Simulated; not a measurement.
# What other settings do to the phonons of KRbPdC2 (built on the sites of a database entry of Rb2PdC2)

Which inputs matter for the phonons of KRbPdC2 (built on the sites of a database entry of Rb2PdC2), and which break the run?

Calculated with an electronic-structure code; DFT PBEsol, scalar-relativistic, plane waves, PAW.

This is a report of a sequence of runs, with most program output left out.

The structure was built from a prototype and need not be the compound's stable phase.

## Step 1: Set-up

Symmetry: P3m1, No. 156, trigonal system. Conventional cell: a = 5.215 Å, b = 5.215 Å, c = 5.239 Å, α = 90.00°, β = 90.00°, γ = 120.00°. Rb has 6 C at 3.05 to 3.50 Å and 3 Pd at 3.35 Å nearest. K has 6 C at 3.06 to 3.51 Å and 3 Pd at 3.34 Å nearest. Nearest to Pd lie 4 C at 1.98 to 3.26 Å and 3 K at 3.34 Å and 3 Rb at 3.35 Å. Nearest to C lie 1 C at 1.27 Å and 2 Pd at 1.99 to 3.25 Å and 3 Rb at 3.05 Å and 3 K at 3.51 Å. Nearest to C lie 1 C at 1.27 Å and 2 Pd at 1.98 to 3.26 Å and 3 K at 3.06 Å and 3 Rb at 3.50 Å. Farther neighbours are not listed.

## Step 2: Modes at Γ

The cell comes from relaxations at this level that are not shown. The zone centre comes first: it holds the modes that light can see, as far as symmetry allows. The response to a homogeneous field gives the Born charges and the dielectric tensor.

Contents of input.yaml:

```yaml
crystal:
  lattice:
    - [5.2148474285, 0.0, 0.0]
    - [-2.6074237142, 4.5161903499, 0.0]
    - [0.0, 0.0, 5.2390560334]
  atoms:
    - { symbol: Rb, position: [0.3333333333, 0.6666666667, 0.2804376921] }
    - { symbol: K, position: [0.6666666667, 0.3333333333, 0.7232373603] }
    - { symbol: Pd, position: [0.0, 0.0, -0.001957735] }
    - { symbol: C, position: [0.0, 0.0, 0.3780212661] }
    - { symbol: C, position: [0.0, 0.0, 0.6202614166] }
kpoints:
  mp_grid: { grid: [6, 6, 4] }
hamiltonian:
  xc: pbesol
scf:
  occupations: { method: fixed }
output:
  eigenvalues: true
phonons:
  method: dfpt
  dielectric: true
  rigid_motions: translations
```

The run is started by

```console
dft run input.yaml --threads 8 --pin off --max-ram 14336MiB --backend cpu --events-out ev --progress --plain --runs-dir out
```

Elapsed: 1.8 min, on 8 threads of Arm Neoverse V2, shared host; peak memory 4.1 GiB.

A gap read on the k-mesh alone can miss the band edges.

This step gave:

- gap on the k-mesh: 1.436 eV
- volume per atom: 24.68 Å³
- sum-rule residual before enforcement: 2.07e-4 eV/Å²
- miss of the charge sum rule: 0.004221 e
- estimated error of the dielectric tensor: 0.07226
- estimated error of the Born charges: 0.02816 e
- point group: 3m
- highest optical mode at the zone centre (no LO-TO term): 1843 cm⁻¹
- lowest optical zone-centre mode: 43.02 cm⁻¹
- mean high-frequency dielectric constant: 5.358
- largest Born charge (third of the trace): -1.563 e
- mean static dielectric constant: 11.36
- top of the zone-centre spectrum with the field: 1843 cm⁻¹

Without the LO-TO term. Patterns of degenerate modes are one choice out of their space. Modes at Γ, with each element's share of the kinetic energy:

```
mode  frequency (cm⁻¹)  symmetry  Rb %  K %  Pd %  C %
   1               0.0  acoustic    34   15    42    9
   2               0.0  acoustic    34   15    42    9
   3               0.0  acoustic    34   15    42    9
   4              43.0        A1    42   10    39    9
   5              83.0        A1    25   75     0    0
   6              98.4         E    64   16    18    2
   7              98.4         E    64   16    18    2
   8             113.1         E     1   67    30    1
   9             113.1         E     1   67    30    1
  10             301.0         E     1    1    10   88
  11             301.0         E     1    1    10   88
  12             352.5         E     1    0     0   99
  13             352.5         E     1    0     0   99
  14             528.1        A1     0    0    19   81
  15            1842.7        A1     0    0     0  100
```

Displacements in mode 4 (43.0 cm⁻¹), the largest set to 1:
```
Rb1  0.00  0.00  1.00
K2   0.00  0.00  0.72
Pd3  0.00  0.00 -0.87
C4   0.00  0.00 -0.89
C5   0.00  0.00 -0.89
```

Displacements in mode 6 (98.4 cm⁻¹), the largest set to 1:
```
Rb1  0.00  1.00  0.00
K2   0.00 -0.75  0.00
Pd3  0.00 -0.47  0.00
C4   0.00 -0.04  0.00
C5   0.00 -0.44  0.00
```

Before it was imposed, the acoustic sum rule was missed by 2.1e-4 eV/Å² and the charge sum rule by 0.0042 e. Small misses are needed for a sound result but don't prove that mesh and cutoff are converged. The lowest optical mode is real, 43.0 cm⁻¹.

The log warns of the k mesh: “the force constants stand on the 6×6×4 k-mesh, whose period is 9.33 times the interband length at k = (0.0000, -0.5000, -0.5000), direct gap 1.452 eV, under 14: take them and everything formed from them as unconverged”.

## Step 3: The dispersion

Stability and thermal properties need the whole zone. Linear response on a 2×2×2 q mesh gives force constants as far as a supercell of that size would, and the tensors from the zone-centre run are typed in so that the long-range dipole term is interpolated apart.

input.yaml, the sections that differ from step 2:

```yaml
phonons:
  method: dfpt
  qmesh: [2, 2, 2]
  temperatures: { t_max: 1000, t_step: 50 }
  qpath:
    path:
      - [[0.0, 0.0, 0.0], [0.5, 0.0, 0.0], [0.33333333, 0.33333333, 0.0], [0.0, 0.0, 0.0], [0.0, 0.0, 0.5], [0.5, 0.0, 0.5], [0.33333333, 0.33333333, 0.5], [0.0, 0.0, 0.5]]
      - [[0.5, 0.0, 0.5], [0.5, 0.0, 0.0]]
      - [[0.33333333, 0.33333333, 0.5], [0.33333333, 0.33333333, 0.0]]
    npoints: 10
  non_analytic_term:
    high_frequency_dielectric_tensor: [[3.6134, 0.0, 0.0], [0.0, 3.6134, 0.0], [0.0, 0.0, 8.8478]]
    born_effective_charges:
      - { species: Rb, tensor: [[1.1833, 0.0, 0.0], [0.0, 1.1833, 0.0], [0.0, 0.0, 0.9614]] }
      - { species: K, tensor: [[1.2129, 0.0, 0.0], [0.0, 1.2129, 0.0], [0.0, 0.0, 0.9967]] }
      - { species: Pd, tensor: [[-0.9814, 0.0, 0.0], [0.0, -0.9814, 0.0], [0.0, 0.0, -2.7254]] }
      - { species: C, tensor: [[-0.7169, 0.0, 0.0], [0.0, -0.7169, 0.0], [0.0, 0.0, 0.477]] }
      - { species: C, tensor: [[-0.6978, 0.0, 0.0], [0.0, -0.6978, 0.0], [0.0, 0.0, 0.2903]] }
    source: "zone-centre run at this cell"
# crystal, kpoints, hamiltonian, scf, output: as in step 2
```

Elapsed: 93 s, on 8 threads; peak memory 0.91 GiB; 12 min of CPU time.

Numbers from this step:

```yaml
sum_rule_residual_before_enforcement: 6.49e-5 eV/Å²
lowest_frequency_on_the_path: -2.923 cm⁻¹
highest_frequency_on_the_path_or_at_a_solved_wavevector: 1843 cm⁻¹
lowest_mode_on_the_q_mesh_acoustic_modes_at_gamma_apart: 28.84 cm⁻¹
```

Frequencies (cm⁻¹) solved at each irreducible wavevector; negative means imaginary. Frequencies by wavevector, by row:

```
q in reciprocal lattice units  star  mode 1  mode 2  mode 3  mode 4  mode 13  mode 14  mode 15
                        0 0 0     1       0       0       0      43    352.5    528.1     1843
                     0 0 -0.5     1    42.9    42.9    61.1    64.3    459.2    587.9     1815
                     0 -0.5 0     3    28.8    44.7    45.2    66.3    352.7    527.2     1842
                  0 -0.5 -0.5     3    39.8    43.8    58.4    79.9    459.2      588     1808
```

Symmetry leaves 4 wavevectors to solve. The lowest mode among them, the acoustic zeros apart, lies at q = (0, -0.5, 0) and is real, 28.8 cm⁻¹.

## Step 4: Test: SCF threshold 1e-05 eV

The change under test: SCF threshold 1e-05 eV. Left out, the threshold of a response run is 1e-10 eV or tighter, since second derivatives need a tighter ground state than energies do; the typed value is looser. Against the base run the input also has its own field response in place of the typed tensors and a cap on SCF iterations.

input.yaml, the sections that differ from step 3:

```yaml
scf:
  occupations: { method: fixed }
  max_iter: 50
  convergence: { dr2_threshold: 1.0e-05 }
phonons:
  method: dfpt
  dielectric: true
  rigid_motions: translations
  qmesh: [2, 2, 2]
  temperatures: { t_max: 1000, t_step: 50 }
  qpath:
    path:
      - [[0.0, 0.0, 0.0], [0.5, 0.0, 0.0], [0.33333333, 0.33333333, 0.0], [0.0, 0.0, 0.0], [0.0, 0.0, 0.5], [0.5, 0.0, 0.5], [0.33333333, 0.33333333, 0.5], [0.0, 0.0, 0.5]]
      - [[0.5, 0.0, 0.5], [0.5, 0.0, 0.0]]
      - [[0.33333333, 0.33333333, 0.5], [0.33333333, 0.33333333, 0.0]]
    npoints: 10
# crystal, kpoints, hamiltonian, output: as in step 3
```

Elapsed: 3.2 min, on 8 threads; peak memory 4.2 GiB.

Numbers from this step:

```
sum-rule residual before enforcement     : 0.02164 eV/Å²
miss of the charge sum rule              : 0.003829 e
estimated error of the dielectric tensor : 0.07221
estimated error of the Born charges      : 0.03747 e
```

Frequencies (cm⁻¹) solved at each irreducible wavevector; negative means imaginary. Frequencies by wavevector, by row:

(Unchanged from step 3.)

Without the LO-TO term. Patterns of degenerate modes are one choice out of their space. The modes at Γ (shares of kinetic energy by element, %):

(Unchanged from step 2.)

With SCF threshold 1e-05 eV the modes on the same q mesh, paired by rank, move by less than 0.1 cm⁻¹.

The log warns of the k mesh: “the force constants stand on the 6×6×4 k-mesh, whose period is 9.33 times the interband length at k = (0.0000, -0.5000, -0.5000), direct gap 1.452 eV, under 14: take them and everything formed from them as unconverged”.

## Step 5: Test: spin polarisation on

The change under test: spin polarisation on. A non-magnetic cell should fall back to the same result. Against the base run the input also has no typed dielectric and Born tensors, no q mesh and Gaussian smearing of 0.05 eV.

Contents of input.yaml:

```yaml
crystal:
  lattice:
    - [5.2148474285, 0.0, 0.0]
    - [-2.6074237142, 4.5161903499, 0.0]
    - [0.0, 0.0, 5.2390560334]
  atoms:
    - { symbol: Rb, position: [0.3333333333, 0.6666666667, 0.2804376921], spin: 1.0 }
    - { symbol: K, position: [0.6666666667, 0.3333333333, 0.7232373603] }
    - { symbol: Pd, position: [0.0, 0.0, -0.001957735] }
    - { symbol: C, position: [0.0, 0.0, 0.3780212661] }
    - { symbol: C, position: [0.0, 0.0, 0.6202614166] }
kpoints:
  mp_grid: { grid: [6, 6, 4] }
hamiltonian:
  xc: pbesol
scf:
  occupations: { method: gaussian, width: 0.05 }
output:
  eigenvalues: true
  populations: true
magnetization:
  spin_polarized: true
phonons:
  method: dfpt
```

The job ended after 43 s (8 threads; peak memory 1.2 GiB; 5.1 min of CPU time).

Numbers from this step:

| Item | Value |
| --- | --- |
| gap by spin | 1.436, 1.436 eV |
| sum-rule residual before enforcement | 7.01e-5 eV/Å² |

Without the LO-TO term. Patterns of degenerate modes are one choice out of their space. Modes at Γ, with each element's share of the kinetic energy:

(Unchanged from step 2.)

With spin polarisation on the modes at Γ move by less than 0.1 cm⁻¹.

## Step 6: Summary of results

| Item | Value |
| --- | --- |
| highest optical mode at the zone centre (no LO-TO term), base | 1843 cm⁻¹ |
| lowest optical zone-centre mode, base | 43.0 cm⁻¹ |
| highest optical mode at the zone centre (no LO-TO term), SCF threshold 1e-05 eV | 1843 cm⁻¹ |
| lowest optical zone-centre mode, SCF threshold 1e-05 eV | 43.0 cm⁻¹ |
| highest optical mode at the zone centre (no LO-TO term), spin polarisation on | 1843 cm⁻¹ |
| lowest optical zone-centre mode, spin polarisation on | 43.0 cm⁻¹ |

What this shows: With SCF threshold 1e-05 eV the modes on the same q mesh, paired by rank, move by less than 0.1 cm⁻¹. With spin polarisation on the modes at Γ move by less than 0.1 cm⁻¹. With the field response the log warns that the k mesh is coarse for the force constants too, so the frequencies may not be converged. The program warns that the interpolation holds no quadrupole term, so branches close to Γ can be off in this crystal. In at least one run the field response is not settled by the k meshes in reach, so its dielectric tensor, Born charges and longitudinal modes are rough. The starting cell was built on a prototype and not taken from a measurement, so the phase need not exist. These are harmonic frequencies at zero temperature: anharmonic shifts, linewidths and thermal expansion are left out.

[Logs are printed without paths, hosts, clocks, repeated set-up lines and the standing remarks that a program may print on its own settings, such as how far it seeks lower states.]

[Hosts, paths, dates, database ids (printed as entryN), source tags and the programs' standing remarks are cut or masked in the printed files.]
